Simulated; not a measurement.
# (CdS)2(ZnSe)2 [0001] superlattice, started as wurtzite: from the cell to its phonons

Wanted: phonon frequencies of (CdS)2(ZnSe)2 [0001] superlattice, started as wurtzite and what follows from them.

Main program and level: unnamed code; DFT PBEsol, scalar-relativistic, plane waves, PAW.

The structure was built from a prototype and need not be the compound's stable phase.

## Step 1: The structure

The structure is trigonal, space group P3m1 (No. 156). The conventional cell has a = 4.070 Å, b = 4.070 Å, c = 13.270 Å, α = 90.00°, β = 90.00°, γ = 120.00°. Cd has 1 S at 2.49 Å and 3 Se at 2.49 Å nearest. Nearest to Cd lie 4 S at 2.49 Å. Nearest to S lie 4 Cd at 2.49 Å. S has 1 Cd at 2.49 Å and 3 Zn at 2.49 Å nearest. Se has 4 Zn at 2.49 Å nearest. Nearest to Se lie 1 Zn at 2.49 Å and 3 Cd at 2.49 Å. Farther neighbours and most contacts between anions are not listed.

## Step 2: Rough relaxation

The start is far from rest, so a relaxation with loose tolerances brings it close first.

File input.yaml:

```yaml
crystal:
  lattice:
    - [4.07, 0.0, 0.0]
    - [-2.035, 3.52472, 0.0]
    - [0.0, 0.0, 13.27]
  atoms:
    - { symbol: Cd, position: [0.333333, 0.666667, 0.0] }
    - { symbol: Cd, position: [0.666667, 0.333333, 0.25] }
    - { symbol: S, position: [0.333333, 0.666667, 0.1875] }
    - { symbol: S, position: [0.666667, 0.333333, 0.4375] }
    - { symbol: Se, position: [0.333333, 0.666667, 0.6875] }
    - { symbol: Se, position: [0.666667, 0.333333, 0.9375] }
    - { symbol: Zn, position: [0.333333, 0.666667, 0.5] }
    - { symbol: Zn, position: [0.666667, 0.333333, 0.75] }
kpoints:
  mp_grid: { grid: [6, 6, 2] }
hamiltonian:
  xc: pbesol
scf:
  occupations: { method: gaussian, width: 0.1 }
output:
  forces: true
  stress: true
  eigenvalues: true
relax:
  adjacent_minimum: "off"
  f_tol: 0.05
  max_steps: 80
  cell: { stress_tol: 0.5 }
```

The run is started by

```console
$ dft run input.yaml --threads 4 --pin off --max-ram 14336MiB --backend cpu --events-out ev --progress --plain --runs-dir out
```

Numbers of over 12 decimals in the logs are rounded to 6 here.

Log:

```text
[...]
atoms:
    - { symbol: Cd, position: [0.333333, 0.666667, 0.00447565] }
    - { symbol: Cd, position: [0.666667, 0.333333, 0.260846] }
    - { symbol: S, position: [0.333333, 0.666667, 0.192589] }
    - { symbol: S, position: [0.666667, 0.333333, 0.450162] }
    - { symbol: Se, position: [0.333333, 0.666667, 0.681526] }
    - { symbol: Se, position: [0.666667, 0.333333, 0.922426] }
    - { symbol: Zn, position: [0.333333, 0.666667, 0.498233] }
    - { symbol: Zn, position: [0.666667, 0.333333, 0.739742] }
[key lines of the parts left out:]
SCF converged after 4 iterations
Free energy (F): -35553.164888 eV
Fermi energy:    7.575245 eV
P = ⅓ Tr σ = -0.1887 GPa (-1.887 kbar)
```

Elapsed: 9.3 s, on 4 threads of AMD EPYC 9R14 (Zen 4), shared host; peak memory 0.76 GiB.

Step by step:

```csv
step,energy less that of the first step (eV),largest force component (eV/Å),pressure (GPa),volume (Å³)
1,0.0000,1.2369,0.14,190.37
2,-0.2261,0.1280,-0.80,190.75
3,-0.2417,0.0490,-0.19,188.59
4*,-0.2413,0.0490,-0.19,188.59
```

Relaxation steps marked * repeat the geometry before them on a plane-wave basis chosen anew for their cell, so energy and pressure can jump there.

Forces are held to the 6 operations that the run works with; a distortion that breaks them can't arise in this run.

```csv
"conventional cell, symmetrised",before,after,change
a (Å),4.070,4.040,-0.7 %
b (Å),4.070,4.040,-0.7 %
c (Å),13.270,13.341,+0.5 %
volume (Å³/atom),23.80,23.57,-0.9 %
```

The atoms that moved most (Å, as changes of fractional coordinates times the final cell):

```csv
atom,dx,dy,dz,length
Se6,0.000,0.000,-0.201,0.201
S4,0.000,0.000,0.169,0.169
Cd2,0.000,0.000,0.145,0.145
Zn8,0.000,0.000,-0.137,0.137
Se5,0.000,0.000,-0.080,0.080
S3,0.000,0.000,0.068,0.068
Cd1,0.000,0.000,0.060,0.060
Zn7,0.000,0.000,-0.024,0.024
```

This step gave:

```yaml
pressure: -0.1887 GPa
volume_per_atom: 23.57 Å³
gap_on_the_k_mesh: 0.6948 eV
direct_gap_on_mesh: 0.6948 eV
```

In this step the volume went from 23.80 to 23.57 Å³/atom.

## Step 3: Relaxation

Harmonic phonons are second derivatives at a point where the forces vanish, and they are wanted at zero stress, so atoms and cell are relaxed first.

File input.yaml:

```yaml
crystal:
  lattice:
    - [4.0401044511, 0.0, 0.0]
    - [-2.0200522255, 3.4988330886, 0.0]
    - [0.0, 0.0, 13.3412079854]
  atoms:
    - { symbol: Cd, position: [0.3333333333, 0.6666666667, 0.0044756452] }
    - { symbol: Cd, position: [0.6666666667, 0.3333333333, 0.2608464917] }
    - { symbol: S, position: [0.3333333333, 0.6666666667, 0.1925894619] }
    - { symbol: S, position: [0.6666666667, 0.3333333333, 0.4501617979] }
    - { symbol: Se, position: [0.3333333333, 0.6666666667, 0.6815261937] }
    - { symbol: Se, position: [0.6666666667, 0.3333333333, 0.9224255451] }
    - { symbol: Zn, position: [0.3333333333, 0.6666666667, 0.4982328803] }
    - { symbol: Zn, position: [0.6666666667, 0.3333333333, 0.7397419842] }
kpoints:
  mp_grid: { grid: [6, 6, 2] }
hamiltonian:
  xc: pbesol
scf:
  occupations: { method: gaussian, width: 0.02 }
output:
  forces: true
  stress: true
  eigenvalues: true
relax:
  adjacent_minimum: "off"
  f_tol: 0.005
  max_steps: 80
  cell: { stress_tol: 0.05 }
```

Log:

```text
[...]
Crystal: 8 atoms, lattice volume = 188.587 Å³
Basis set: ecut = 420 eV, 3657 PW (Γ), exchange–correlation on 60×60×180 points (8 copies of the dense FFT grid, shifted against one another)
Bands: 65, of which v1, the nominal top of the filled ones, is band 54 counted from 1 (53 counted from 0)
Symmetry: 6 space group operations
[...]
k-points: 14 of 72 (time reversal used)
[...]
atoms:
    - { symbol: Cd, position: [0.333333, 0.666667, 0.00497467] }
    - { symbol: Cd, position: [0.666667, 0.333333, 0.260888] }
    - { symbol: S, position: [0.333333, 0.666667, 0.191932] }
    - { symbol: S, position: [0.666667, 0.333333, 0.449501] }
    - { symbol: Se, position: [0.333333, 0.666667, 0.681555] }
    - { symbol: Se, position: [0.666667, 0.333333, 0.922369] }
    - { symbol: Zn, position: [0.333333, 0.666667, 0.498410] }
    - { symbol: Zn, position: [0.666667, 0.333333, 0.740371] }
[key lines of the parts left out:]
SCF converged after 5 iterations
Free energy (F): -35553.166142 eV
Fermi energy:    7.626328 eV
P = ⅓ Tr σ = 0.0011 GPa (0.011 kbar)
```

Wall time 11 s (4 threads); peak memory 0.77 GiB; 39 s of CPU time.

Step by step:

```csv
step,energy less that of the first step (eV),largest force component (eV/Å),pressure (GPa),volume (Å³)
1,0.0000,0.0490,-0.19,188.59
2,-0.0013,0.0306,-0.01,188.04
3,-0.0014,0.0051,0.00,187.96
4,-0.0014,0.0015,0.00,187.96
5*,-0.0013,0.0015,0.00,187.96
```

Relaxation steps marked * repeat the geometry before them on a plane-wave basis chosen anew for their cell, so energy and pressure can jump there.

Forces are held to the 6 operations that the run works with; a distortion that breaks them can't arise in this run.

```csv
"conventional cell, symmetrised",before,after,change
a (Å),4.040,4.029,-0.3 %
b (Å),4.040,4.029,-0.3 %
c (Å),13.341,13.367,+0.2 %
volume (Å³/atom),23.57,23.49,-0.3 %
```

Numbers from this step:

| Quantity | Value |
| --- | --- |
| pressure | 0.001148 GPa |
| gap on the k-mesh | 0.6800 eV |
| volume per atom | 23.49 Å³ |
| direct gap on mesh | 0.6800 eV |

In this step the volume went from 23.57 to 23.49 Å³/atom.

## Step 4: Relaxing to small forces for the phonons

Phonons need a cell at rest on their own settings, so the relaxation is repeated with tight tolerances on forces and stress, using the mesh and the filling of the phonon run that follows.

File input.yaml:

```yaml
crystal:
  lattice:
    - [4.0294266182, 0.0, 0.0]
    - [-2.0147133091, 3.4895858141, 0.0]
    - [0.0, 0.0, 13.3670876117]
  atoms:
    - { symbol: Cd, position: [0.3333333333, 0.6666666667, 0.0049746742] }
    - { symbol: Cd, position: [0.6666666667, 0.3333333333, 0.2608876395] }
    - { symbol: S, position: [0.3333333333, 0.6666666667, 0.1919320843] }
    - { symbol: S, position: [0.6666666667, 0.3333333333, 0.449501141] }
    - { symbol: Se, position: [0.3333333333, 0.6666666667, 0.6815552274] }
    - { symbol: Se, position: [0.6666666667, 0.3333333333, 0.9223688589] }
    - { symbol: Zn, position: [0.3333333333, 0.6666666667, 0.4984095024] }
    - { symbol: Zn, position: [0.6666666667, 0.3333333333, 0.7403708722] }
kpoints:
  mp_grid: { grid: [6, 6, 2] }
hamiltonian:
  xc: pbesol
scf:
  occupations: { method: fixed }
output:
  forces: true
  stress: true
  eigenvalues: true
relax:
  adjacent_minimum: "off"
  f_tol: 0.001
  max_steps: 60
  cell: { stress_tol: 0.01 }
```

Log:

```text
[...]
Crystal: 8 atoms, lattice volume = 187.955 Å³
Basis set: ecut = 420 eV, 3669 PW (Γ), exchange–correlation on 54×54×180 points (8 copies of the dense FFT grid, shifted against one another)
Bands: 65, of which v1, the nominal top of the filled ones, is band 54 counted from 1 (53 counted from 0)
Symmetry: 6 space group operations
[...]
k-points: 14 of 72 (time reversal used)
[...]
atoms:
    - { symbol: Cd, position: [0.333333, 0.666667, 0.00497167] }
    - { symbol: Cd, position: [0.666667, 0.333333, 0.260885] }
    - { symbol: S, position: [0.333333, 0.666667, 0.191929] }
    - { symbol: S, position: [0.666667, 0.333333, 0.449497] }
    - { symbol: Se, position: [0.333333, 0.666667, 0.681556] }
    - { symbol: Se, position: [0.666667, 0.333333, 0.922368] }
    - { symbol: Zn, position: [0.333333, 0.666667, 0.498416] }
    - { symbol: Zn, position: [0.666667, 0.333333, 0.740378] }
[key lines of the parts left out:]
SCF converged after 5 iterations
Free energy (F): -35553.166142 eV
Fermi energy:    7.285649 eV
P = ⅓ Tr σ = 0.0003 GPa (0.003 kbar)
```

Run time: 6.7 s. Hardware: 4 threads; peak memory 0.75 GiB.

Little changed from the start: no atom moved by 0.005 Å and no cell edge by 0.1 %.

Numbers from this step:

```yaml
pressure: 3.17e-4 GPa
gap_on_the_k_mesh: 0.6802 eV
direct_gap_on_mesh: 0.6802 eV
```

The largest force component left is 0.66 meV/Å and the pressure is 0.000 GPa, within the tolerances set. The cell now holds 23.49 Å³/atom.

## Step 5: Linear response at the zone centre

The zone centre is the only wavevector solved here; it holds the modes that light can see, as far as symmetry allows. The response to a homogeneous field gives the Born charges and the dielectric tensor, and its change with displacement the Raman tensors.

File input.yaml:

```yaml
crystal:
  lattice:
    - [4.0294736138, 0.0, 0.0]
    - [-2.0147368069, 3.4896265134, 0.0]
    - [0.0, 0.0, 13.3670113207]
  atoms:
    - { symbol: Cd, position: [0.3333333333, 0.6666666667, 0.0049716669] }
    - { symbol: Cd, position: [0.6666666667, 0.3333333333, 0.2608847083] }
    - { symbol: S, position: [0.3333333333, 0.6666666667, 0.1919289278] }
    - { symbol: S, position: [0.6666666667, 0.3333333333, 0.4494968152] }
    - { symbol: Se, position: [0.3333333333, 0.6666666667, 0.6815564663] }
    - { symbol: Se, position: [0.6666666667, 0.3333333333, 0.9223677975] }
    - { symbol: Zn, position: [0.3333333333, 0.6666666667, 0.4984155863] }
    - { symbol: Zn, position: [0.6666666667, 0.3333333333, 0.7403780315] }
kpoints:
  mp_grid: { grid: [6, 6, 2] }
hamiltonian:
  xc: pbesol
scf:
  occupations: { method: fixed }
output:
  eigenvalues: true
phonons:
  method: dfpt
  dielectric: true
  rigid_motions: translations
  raman: true
```

Log:

```text
Engine: dft, x86_64-unknown-linux-gnu
Pseudopotentials: kind: paw
Pseudopotential: Cd, paw, valence charge 20, recommended cutoff 420 eV (normal), Cd.paw
Pseudopotential: S, paw, valence charge 6, recommended cutoff 420 eV (normal), S.paw
Pseudopotential: Se, paw, valence charge 16, recommended cutoff 420 eV (normal), Se.paw
Pseudopotential: Zn, paw, valence charge 12, recommended cutoff 420 eV (normal), Zn.paw
Functional definition: PBEsol
  exchange = pbesol_x
  correlation = pbesol_c
Crystal: 8 atoms, lattice volume = 187.958 Å³
Basis set: ecut = 420 eV, 3669 PW (Γ), exchange–correlation on 54×54×180 points (8 copies of the dense FFT grid, shifted against one another)
Bands: 65, of which v1, the nominal top of the filled ones, is band 54 counted from 1 (53 counted from 0)
Symmetry: 6 space group operations
k-points: 26 of 72 (irreducible under 2 space group operations, time reversal used)
Non-local potential: Cd, projectors of the file, l = 0: 3, l = 1: 2, l = 2: 2, l = 3: 1
Non-local potential: S, projectors of the file, l = 0: 2, l = 1: 2, l = 2: 2
Non-local potential: Se, projectors of the file, l = 0: 2, l = 1: 2, l = 2: 3, l = 3: 1
Non-local potential: Zn, projectors of the file, l = 0: 2, l = 1: 2, l = 2: 3, l = 3: 1
PAW form: soft (Blöchl's): semilocal exchange-correlation on the pseudo side does not see the compensation charge
PAW frozen core: Cd, regenerated for the run's functional, and the local potential with it (the file was generated under x = pbe(κ = 0.804, μ = 0.219515), c = pbe(β = 0.066725))
PAW frozen core: S, regenerated for the run's functional, and the local potential with it (the file was generated under x = pbe(κ = 0.804, μ = 0.219515), c = pbe(β = 0.066725))
PAW frozen core: Se, regenerated for the run's functional, and the local potential with it (the file was generated under x = pbe(κ = 0.804, μ = 0.219515), c = pbe(β = 0.066725))
PAW frozen core: Zn, regenerated for the run's functional, and the local potential with it (the file was generated under x = pbe(κ = 0.804, μ = 0.219515), c = pbe(β = 0.066725))
PAW one-centre angular grid: Cd, 590 points (default); XC on 64 Gauss nodes
PAW one-centre angular grid: S, 110 points (default); XC on 64 Gauss nodes
PAW one-centre angular grid: Se, 590 points (default); XC on 64 Gauss nodes
PAW one-centre angular grid: Zn, 590 points (default); XC on 64 Gauss nodes
Initial density: superposition of atomic densities (neutral atoms: chi_scale 0, normalization atom), corrected by the library's trained network
Initial wavefunctions: pseudopotential atomic-orbital guess
Functional: x = pbesol(κ = 0.804, μ = 0.123457), c = pbesol(β = 0.046)
[...]
site 4:
[...]
site 5:
[...]
site 6:
[...]
site 7:
[...]
--- Phonons (Γ-DFPT): 16 representative perturbations + reference, on 26 of 72 k-points (Σ response iterations 64) ---
  k mesh reduced under 2 symmetry operations, with k and −k counted as one. Each operation leaves every solved perturbation unchanged. A smaller set is not considered because the run solves the response to a homogeneous field
  ASR residual: 6.561e-5 → 0.000e0 eV/Å²; symmetrization residual: 7.768e-5 eV/Å²
  ASR residual per site (eV/Å²): 3.13e-5 3.14e-5 6.56e-5 5.53e-5 1.05e-5 4.44e-5 2.12e-5 2.85e-5
  Γ frequencies (cm⁻¹): 0.00 0.00 0.00 33.31 33.31 36.67 36.67 52.31 52.31 105.72 107.89 158.04 185.23 185.23 200.93 200.93 213.42 221.20 221.20 224.66 249.41 249.41 277.64 302.75
  ε∞ (high-frequency dielectric tensor):
[...]
ε⁰ (static dielectric tensor: ions relaxed, cell fixed):
[...]
ε⁰ − ε∞ (ionic part):
[...]
softest optical mode at Γ: 33.31 cm⁻¹; the repairs (sum rule, projections) moved no ω² at Γ by more than (4.05 cm⁻¹)²
  Born effective charges Z* (e; rows j = field, columns β = displacement):
[...]
site 4:
[...]
site 5:
[...]
site 6:
[...]
site 7:
[...]
Z* charge neutrality: 2.643e-2 e pre-enforcement
  solved inside a basis spanned on kpoints, on 18×18×6 k-points transformed towards the longest dipole, which do not settle them: ε∞ is read to err by 1.1e-1, Z* by 1.3e-1 e (field_mesh: kpoints solves on kpoints); Z* is corrected for what the basis lacks
  optical modes at Γ without the LO–TO term, one row a degenerate level:
      ω (cm⁻¹)  modes    IR ((D/Å)²/amu)
[...]
optical modes at Γ + LO–TO along q̂ = [1.0000, 0.0000, 0.0000]:
      ω (cm⁻¹)  modes    IR ((D/Å)²/amu)
[...]
optical modes at Γ + LO–TO along q̂ = [0.0000, 1.0000, 0.0000]:
      ω (cm⁻¹)  modes    IR ((D/Å)²/amu)
[...]
optical modes at Γ + LO–TO along q̂ = [0.0000, 0.0000, 1.0000]:
      ω (cm⁻¹)  modes    IR ((D/Å)²/amu)
[...]
239.45      1             4.1441
        249.41      2             5.9089
        297.34      1             6.3198
        305.51      1             4.5214
Error: memory limit exceeded: the `dfpt response` phase needs 16.71 GiB against the run's memory maximum of 14.00 GiB; largest carriers: field second order 6.94 GiB, field directions in a basis 4.31 GiB, scf state 2.66 GiB, field second order work 1.09 GiB, field response work arrays 0.45 GiB; wavefunction blocks cannot be spilled: a `phonons` calculation is not among those that spill (`scf`, `evaluate`, and `md` and `relax` at a fixed cell)
with nothing else changed it takes a maximum of at least 16.72 GiB, with nothing to spare, and 18.39 GiB leaves up to a tenth: --max-ram 18.39GiB where that set the maximum, else more of the term that did, and with no share typed, where 18.39 GiB is over 0.88 of the host's memory or its container's limit, a share of 0.88 or more that holds the maximum too (--max-ram-frac F), where one does; The budget is ten eleventh [...]
The harmonic force constants that this run solved are whole in <dir>
[key lines of the parts left out:]
SCF converged after 13 iterations
Free energy (F): -35553.166142 eV
Fermi energy:    7.285649 eV
```

It took 7 min on 4 threads; peak memory 8.9 GiB.

In the SCF lines HF is the Harris–Foulkes energy and dr2 the Hartree energy of the density residual, in eV; the loop may stop once dr2 is under the threshold and the program's other checks hold. Hψ counts applications of the Hamiltonian.

The run ended with an error after its SCF cycle had converged; no result of it is taken.

The program's message: “memory limit exceeded: the `dfpt response` phase needs 16.71 GiB against the run's memory maximum of 14.00 GiB; largest carriers: field second order 6.94 GiB, field directions in a basis 4.31 GiB, scf …”

## Step 6: Linear response at the zone centre

The zone centre is the only wavevector solved here; it holds the modes that light can see, as far as symmetry allows. The response to a homogeneous field gives the Born charges and the dielectric tensor.

Changes to input.yaml since step 5:

```diff
@@ -26,2 +26 @@
   rigid_motions: translations
-  raman: true
```

Log:

```text
[...]
Crystal: 8 atoms, lattice volume = 187.958 Å³
Basis set: ecut = 420 eV, 3669 PW (Γ), exchange–correlation on 54×54×180 points (8 copies of the dense FFT grid, shifted against one another)
Bands: 65, of which v1, the nominal top of the filled ones, is band 54 counted from 1 (53 counted from 0)
Symmetry: 6 space group operations
k-points: 26 of 72 (irreducible under 2 space group operations, time reversal used)
[...]
ω (cm⁻¹)  modes    IR ((D/Å)²/amu)
[...]
optical modes at Γ + LO–TO along q̂ = [0.0000, 1.0000, 0.0000]:
      ω (cm⁻¹)  modes    IR ((D/Å)²/amu)
[...]
optical modes at Γ + LO–TO along q̂ = [0.0000, 0.0000, 1.0000]:
      ω (cm⁻¹)  modes    IR ((D/Å)²/amu)
[...]
239.45      1             4.1440
        249.41      2             5.9078
        297.34      1             6.3200
        305.51      1             4.5202
[key lines of the parts left out:]
SCF converged after 13 iterations
Free energy (F): -35553.166142 eV
Fermi energy:    7.285649 eV
```

Elapsed: 6.2 min, on 4 threads; peak memory 8.9 GiB.

Numbers from this step:

```yaml
sum_rule_residual_before_enforcement: 6.56e-5 eV/Å²
miss_of_the_charge_sum_rule: 0.02694 e
estimated_error_of_the_dielectric_tensor: 0.1138
estimated_error_of_the_born_charges: 0.05147 e
point_group: 3m
highest_optical_mode_at_the_zone_centre_no_lo_to_term: 302.8 cm⁻¹
lowest_optical_zone_centre_mode: 33.31 cm⁻¹
mean_high_frequency_dielectric_constant: 6.966
largest_born_charge_third_of_the_trace: -2.174 e
mean_static_dielectric_constant: 10.23
top_of_the_zone_centre_spectrum_with_the_field: 305.5 cm⁻¹
```

(Continued in part 2 of 2.)

[Logs are printed without paths, hosts, clocks, repeated set-up lines and the standing remarks that a program may print on its own settings, such as how far it seeks lower states.]

[Hosts, paths, dates, database ids (printed as entryN), source tags and the programs' standing remarks are cut or masked in the printed files.]
